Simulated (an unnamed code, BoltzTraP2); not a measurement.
## KYSe2 (invented, CuAu-ordered zincblende type): deformation potentials from strained cells: cost of one run

unnamed code; DFT LDA, scalar-relativistic, plane waves, PAW. The cell holds 4 atoms.

input.yaml reads:

```yaml
crystal:
  lattice:
    - [4.3528047801, 0.0, 0.0]
    - [0.0, 4.3746781709, 0.0]
    - [0.0, 0.0, 7.5564352342]
  atoms:
    - { symbol: K, position: [0.0, 0.0, 0.0] }
    - { symbol: "Y", position: [0.5, 0.5, 0.5] }
    - { symbol: Se, position: [0.0, 0.5, 0.2939914541] }
    - { symbol: Se, position: [0.5, 0.0, 0.7060085459] }
kpoints:
  mp_grid: { grid: [4, 4, 4] }
hamiltonian:
  xc: lda
scf:
  occupations: { method: gaussian, width: 0.01 }
  n_extra_bands: 8
output:
  forces: true
  stress: true
  eigenvalues: true
  eigenstates: { kpoints: [[0.0, 0.0, 0.0], [0.5, 0.5, 0.0], [0.0, 0.0, 0.0]] }
  write_potential: true
  volumetric_format: npy
relax:
  adjacent_minimum: "off"
  f_tol: 0.002
  max_steps: 30
```

Started as:

```sh
> dft run input.yaml --threads 2 --pin off --max-ram 5120MiB --backend cpu --events-out ev --progress --plain --runs-dir out
```

The cutoff in use is 420 eV. For reference, a run of the same kind (4 atoms, 18 k-points, 34 bands and 2,753 plane waves; 20 SCF cycles) took 26 s and 0.4 GiB on the same hardware.

**Question.** How long does this run take on 2 threads of Arm Neoverse N1, shared host, and how much memory does it need?

A cutoff of 420 eV is a sphere of radius 10.5 Å⁻¹, so a cell of 144 Å³ holds about V·G³/6π² = 2,812 plane waves. At two electrons a band, the 52 electrons need 26 bands, and 8 more are carried. Symmetry cuts the 4×4×4 mesh from 64 to 27 points. The run has 27 k-points, 34 bands and 2,837 plane waves. Taking the work of a cycle as k-points × spins × bands × plane waves, that is 1.5 times the reference, or 40 s at the reference's 20 cycles. The run needed 23 SCF cycles over 5 ionic steps, which makes it about 46 s. One copy of the wavefunctions takes 0.039 GiB at 16 bytes a coefficient, against 0.025 GiB in the reference; grids, projectors and work arrays come on top. Measured: about 46 s, with a peak of 0.43 GiB. The estimate holds within 25 %.

[Launcher and loader lines and one remark on files are left out of these logs.]

[Logs are printed without paths, hosts, clocks, repeated set-up lines and the standing remarks that a program may print on its own settings, such as how far it seeks lower states.]

[Hosts, paths, dates, database ids (printed as entryN), source tags and the programs' standing remarks are cut or masked in the printed files.]
